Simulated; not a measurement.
## What Rb on a K site does to random rock-salt (K, Na, Rb)Br solid solution

The script relaxes the atoms with and without Rb on a K site and compares the neighbourhood of the site.

Main program and level: unnamed code; Kohn-Sham DFT, PBE, PAW, plane waves.

## 1. The starting structure

The cell holds 64 atoms: 12 Rb, 32 Br, 7 Na and 13 K. Cell: a = 13.126 Å, b = 13.126 Å, c = 13.126 Å, α = 90.0°, β = 90.0°, γ = 90.0°. Rock-salt lattice (a = 6.563 A, set from the end members), 2 x 2 x 2 cells, metal sites filled at random with 13 K, 7 Na, 12 Rb; minimised with a classical potential.

## 2. Script and output

The structure comes from a classical simulation and is read from a file. The cell is 13.1 Å or more across in its periodic directions, and the Γ point alone is taken as a first sampling. A smearing of 0.05 eV is typed, for levels that come near the Fermi level; it changes nothing where a wide gap is open. No cutoff is typed, so the potentials' recommended one is used (420 eV). Relaxations have a force tolerance of 0.05 eV/Å and at most 92 steps, at fixed cell. The atoms of both cells are relaxed, so that the comparison isn't against displaced atoms; any strain of the cell stays.

File cell.xyz:

```xyz
64
Lattice="13.1260 0.0000 0.0000 0.0000 13.1260 0.0000 0.0000 0.0000 13.1260" Properties=species:S:1:pos:R:3 pbc="T T T"
Rb   13.1180    0.0038    0.0200
Br    3.2720    0.0596   13.0302
Rb    0.0079    3.2732    3.2636
Br    3.3332    3.3373    3.2489
Rb    3.2852    0.0004    3.2419
Br   13.1243   13.0553    3.3626
Na    3.2938    3.3219   13.0374
Br    0.1889    3.2832   12.9178
K     0.0063    0.0274    6.5870
Br    3.3219    0.1823    6.5791
Na    0.1101    3.3063    9.7647
Br    3.2342    3.2831    9.8193
K     3.2858   13.1256    9.8033
Br    0.0566    0.0407    9.8081
Na    3.2808    3.3043    6.6177
Br    0.0494    3.3381    6.7029
Rb   13.1099    6.5563    0.0333
Br    3.3130    6.5402   13.1248
K     0.0176    9.8209    3.2699
Br    3.2426    9.7892    3.0321
K     3.2802    6.5647    3.2860
Br    0.0039    6.5984    3.4944
Na    3.3008    9.8004   13.0444
Br    0.0554    9.8407   13.1074
Na    0.0457    6.4961    6.5971
Br    3.2420    6.4077    6.5646
K     0.0176    9.8408    9.8329
Br    3.3281    9.8433    9.9641
K     3.2776    6.5612    9.8441
Br    0.0516    6.5245    9.6937
Rb    3.2857    9.8524    6.5079
Br    0.0026    9.8189    6.5585
Rb    6.5446   13.1185    0.0672
Br    9.8293   13.0534   13.1202
K     6.5585    3.2748    3.2895
Br    9.7927    3.3307    3.3240
Rb    9.8343   13.1196    3.2781
Br    6.5572    0.0483    3.5646
Rb    9.8498    3.2689   13.1125
Br    6.3883    3.3286   13.1259
Na    6.5172    0.0744    6.6408
Br    9.8016    0.0663    6.5593
K     6.5421    3.2802    9.8462
Br    9.8773    3.2835    9.7814
Rb    9.8444    0.0012    9.8369
Br    6.5118   13.0875    9.7252
K     9.8480    3.2934    6.5550
Br    6.5155    3.2403    6.5744
K     6.5387    6.5614    0.0234
Br    9.7705    6.5990    0.0872
Rb    6.5684    9.8425    3.3042
Br    9.9088    9.7831    3.2018
K     9.8490    6.5577    3.3168
Br    6.5626    6.5081    3.3104
K     9.8399    9.8235   13.1007
Br    6.5092    9.7903   12.9678
K     6.5546    6.5493    6.5898
Br    9.8816    6.5192    6.5423
Na    6.4995    9.8436    9.8719
Br    9.8133    9.8448    9.8757
Rb    9.8453    6.5637    9.8748
Br    6.5072    6.6015    9.8645
Rb    9.8392    9.8540    6.5382
Br    6.5587    9.8708    6.7794
```

File defect.py:

```python
import time
import warnings
from pathlib import Path
import numpy as np
from ase.geometry import find_mic
from ase.io import read
import dft as az

warnings.simplefilter("ignore", az.DeckWarning)
atoms = read("cell.xyz")
print(f"{len(atoms)} atoms ({atoms.get_chemical_formula()}), volume {atoms.get_volume():.1f} A^3")

def setup(atoms):
    return (
        az.Crystal.from_ase(atoms)
        .calculation()
        .functional("pbe")
        .kpoints(1, 1, 1)
        .occupations("fermi_dirac", width=0.05)
    )

def relaxed(atoms):
    steps = []
    calc = setup(atoms).relax(force_tolerance=0.05, max_steps=92).forces()
    keep = lambda event: steps.append(event["data"]) if event["event"] == "relax_step" and event["data"].get("accepted", True) else None
    try:
        az.Session.from_yaml(calc.to_yaml()).plan(threads=4).execute(on_event=keep)
    except az.NonConvergedError as error:
        print("relaxation stopped at the step limit:", str(error).split(". ")[0])
    final = atoms.copy()
    if steps[-1].get("cell"):
        final.set_cell(steps[-1]["cell"]["cell_ang"])
    final.positions = steps[-1]["positions_ang"]
    print(f"{len(steps)} steps, energy change {steps[-1]['lagrangian_ev'] - steps[0]['lagrangian_ev']:+.3f} eV, largest force component {steps[-1]['allowed_force_max_ev_ang']:.3f} eV/A", flush=True)
    return final

def gap_of(report):
    e = np.concatenate(report["eigenvalues_ev"]); f = np.concatenate(report["occupations"])
    f = f / f.max()  # a half-filled level counts on both sides, so the gap is then zero
    return e[f > 0.3].max(), e[f < 0.7].min()

site = 28
where = atoms.positions[site].copy()
changed = atoms.copy()
changed[site].symbol = "Rb"
valence = {'Br': 7, 'K': 9, 'Na': 9, 'Rb': 9}
results = {}
for name, cell in (("as built", atoms), ("Rb on site 28", changed)):
    start = time.time()
    final = relaxed(cell)
    final.set_constraint()
    out = setup(final).forces().band_table().populations(orbitals="intrinsic").run(threads=4)
    r = out.report
    rows = np.genfromtxt(Path(out.write_results(name.replace(" ", "_"))) / "populations.tsv", dtype=str, comments="#")
    q = np.array([valence[x] for x in final.symbols]) - np.bincount(rows[:, 0].astype(int), weights=rows[:, 4:].astype(float).sum(1))
    homo, lumo = gap_of(r)
    results[name] = r["free_energy_ev"]
    print(f"\n{name}: F = {r['free_energy_ev']:.4f} eV, gap {max(lumo - homo, 0):.3f} eV, moment {r['magnetization_mub']:.2f} muB, largest force {np.linalg.norm(r['forces_ev_ang'], axis=1).max():.3f} eV/A, {time.time() - start:.0f} s")
    centre = final.positions[site] if len(final) == len(atoms) else where
    where = centre
    d = np.linalg.norm(find_mic(final.positions - centre, final.cell)[0], axis=1)
    moved = np.linalg.norm(find_mic(final.positions - cell.positions, final.cell)[0], axis=1)
    print("  nearest the site: atom, distance (A), charge (e), move in the relaxation (A)")
    for a in np.argsort(d)[:9]:
        print(f"  {final.symbols[a]:2s}{a:4d} {d[a]:7.3f} {q[a]:+7.3f} {moved[a]:7.3f}")
    levels = np.sort(np.concatenate(r["eigenvalues_ev"])) - r["fermi_energy_ev"]
    middle = np.searchsorted(levels, 0)
    print("  levels about E_F (eV):", levels[max(middle - 6, 0) : middle + 6].round(2).tolist())
first, second = results.values()
print(f"\nF(changed) - F(as built) = {second - first:.3f} eV (no chemical potentials taken off)")
```

Run with:

```bash
$ python defect.py
```

The log of the run:

```text
64 atoms (Br32K13Na7Rb12), volume 2261.5 A^3
3 steps, energy change -0.182 eV, largest force component 0.035 eV/A

as built: F = -158774.4163 eV, gap 4.235 eV, moment 0.00 muB, largest force 0.036 eV/A, 74 s
  nearest the site: atom, distance (A), charge (e), move in the relaxation (A)
  K   28   0.000  +0.716   0.012
  Br  29   3.222  -0.707   0.098
  Br  61   3.233  -0.718   0.095
  Br  11   3.255  -0.697   0.057
  Br  17   3.281  -0.712   0.019
  Br  25   3.299  -0.705   0.086
  Br  27   3.302  -0.703   0.098
  Na  10   4.496  +0.672   0.045
  Na   6   4.528  +0.674   0.026
  levels about E_F (eV): [-2.29, -2.28, -2.26, -2.16, -2.16, -2.15, 2.09, 3.42, 3.49, 3.55, 3.59, 3.59]
6 steps, energy change -0.234 eV, largest force component 0.011 eV/A

Rb on site 28: F = -160503.8619 eV, gap 4.237 eV, moment 0.00 muB, largest force 0.011 eV/A, 118 s
  nearest the site: atom, distance (A), charge (e), move in the relaxation (A)
  Rb  28   0.000  +0.733   0.014
  Br  29   3.286  -0.709   0.122
  Br  61   3.294  -0.720   0.144
  Br  17   3.328  -0.714   0.073
  Br  11   3.330  -0.695   0.089
  Br  27   3.351  -0.706   0.118
  Br  25   3.366  -0.707   0.135
  Na  14   4.456  +0.677   0.228
  Na  22   4.496  +0.672   0.083
  levels about E_F (eV): [-2.28, -2.27, -2.25, -2.17, -2.16, -2.15, 2.09, 3.41, 3.5, 3.56, 3.59, 3.59]

F(changed) - F(as built) = -1729.446 eV (no chemical potentials taken off)
```

It took 3.2 min on 4 threads of Arm Neoverse V1, shared host; peak memory 2.5 GiB; 12 min of CPU time.

## 3. Outcome

| Item | Value |
| --- | --- |
| distance to the 6 nearest Br | 3.265 → 3.326 Å on average |
| energy difference, no chemical potentials | -1729.4 eV |
| charge on the site (intrinsic atomic orbitals) | +0.72 e (K) → +0.73 e (Rb) |
| gap on the mesh | 4.24 → 4.24 eV |

In words: With Rb in place of K the distance from the site to its first shell goes from 3.265 to 3.326 Å for the 6 Br. The charges come from a minimal basis that differs from element to element, so they are compared loosely. The distance between filled and empty levels goes from 4.24 to 4.24 eV. The levels of the two cells aren't aligned or projected, so a change can't be laid to the new atom's own level or to a shifted band edge. Only the neutral cell was run, with its images one cell apart, and the energy difference becomes a formation energy only with chemical potentials. Unless the band edges fold onto the sampled k-points, the gap at this level is narrower than the printed one, by up to an eV in wide bands, and a small gap may close. Local and semilocal functionals put gaps too low. Spin–orbit coupling is left out, and it can shift gaps where Br states form a band edge.

[Logs are printed without paths, hosts, clocks, repeated set-up lines and the standing remarks that a program may print on its own settings, such as how far it seeks lower states.]

[Hosts, paths, dates, database ids (printed as entryN), source tags and the programs' standing remarks are cut or masked in the printed files.]

[Scripts of this kind were picked in part by their result: those with far moves, changed bonds, near-zero gaps or large misses at database cells are mostly left out.]
